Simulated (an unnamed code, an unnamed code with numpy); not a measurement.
Computed results, one entry a study.

```
! title: Band extrema and thermoelectric coefficients of AlGa3N4 (ordered alloy, x = 0.75, cubic ordering, run in its primitive cell, cell built by hand)
! method: DFT r2SCAN, scalar-relativistic, plane waves, PAW; PAW set soft_1
! program: the unnamed code and the unnamed code with numpy post-processing
! settings of one run: cutoff 500 eV, 4×4×4 k-mesh, fixed occupations, PAW set soft 1
! cost: 5 runs, 56 s in all on 4 threads of Arm Neoverse V1, shared host (the runs of this entry)
! notes: The structure was built from a prototype and need not be the compound’s stable phase. The valence top is 3-fold degenerate, so holes have several branches whose masses depend on direction. Spin–orbit coupling, left out here, would split a branch off, which lowers the hole density of states and the p-type Seebeck coefficient. Semilocal functionals usually give gaps that are too small, and light masses that are too light along with them. Spin–orbit coupling is left out, which can shift and split bands of the heavier elements.
! gap: 2.816 eV, direct
! valence-band maximum: Γ
! conduction-band minimum: Γ
! electron masses (mₑ): 0.219, 0.219, 0.219
! hole masses along [100], from the top branch down (mₑ): 1.07, 1.07, 0.23
! hole masses along [111], from the top branch down (mₑ): 2.82, 2.82, 0.182
! Seebeck coefficient at 300 K, p-type 1e19 cm⁻³ (x, y, z): 476, 476, 476 µV/K
CELL_PARAMETERS angstrom
4.46554 0.00000 0.00000
0.00000 4.46554 0.00000
0.00000 0.00000 4.46554
ATOMIC_POSITIONS crystal
Ga 0.00000 0.00000 0.50000
Ga 0.00000 0.50000 0.00000
Ga 0.50000 0.00000 0.00000
Al 0.50000 0.50000 0.50000
N 0.25535 0.25535 0.74465
N 0.25535 0.74465 0.25535
N 0.74465 0.25535 0.25535
N 0.74465 0.74465 0.74465
```

[Launcher and loader lines and one remark on files are left out of these logs.]

[Logs are printed without paths, hosts, clocks, repeated set-up lines and the standing remarks that a program may print on its own settings, such as how far it seeks lower states.]

[Hosts, paths, dates, database ids (printed as entryN), source tags and the programs' standing remarks are cut or masked in the printed files.]
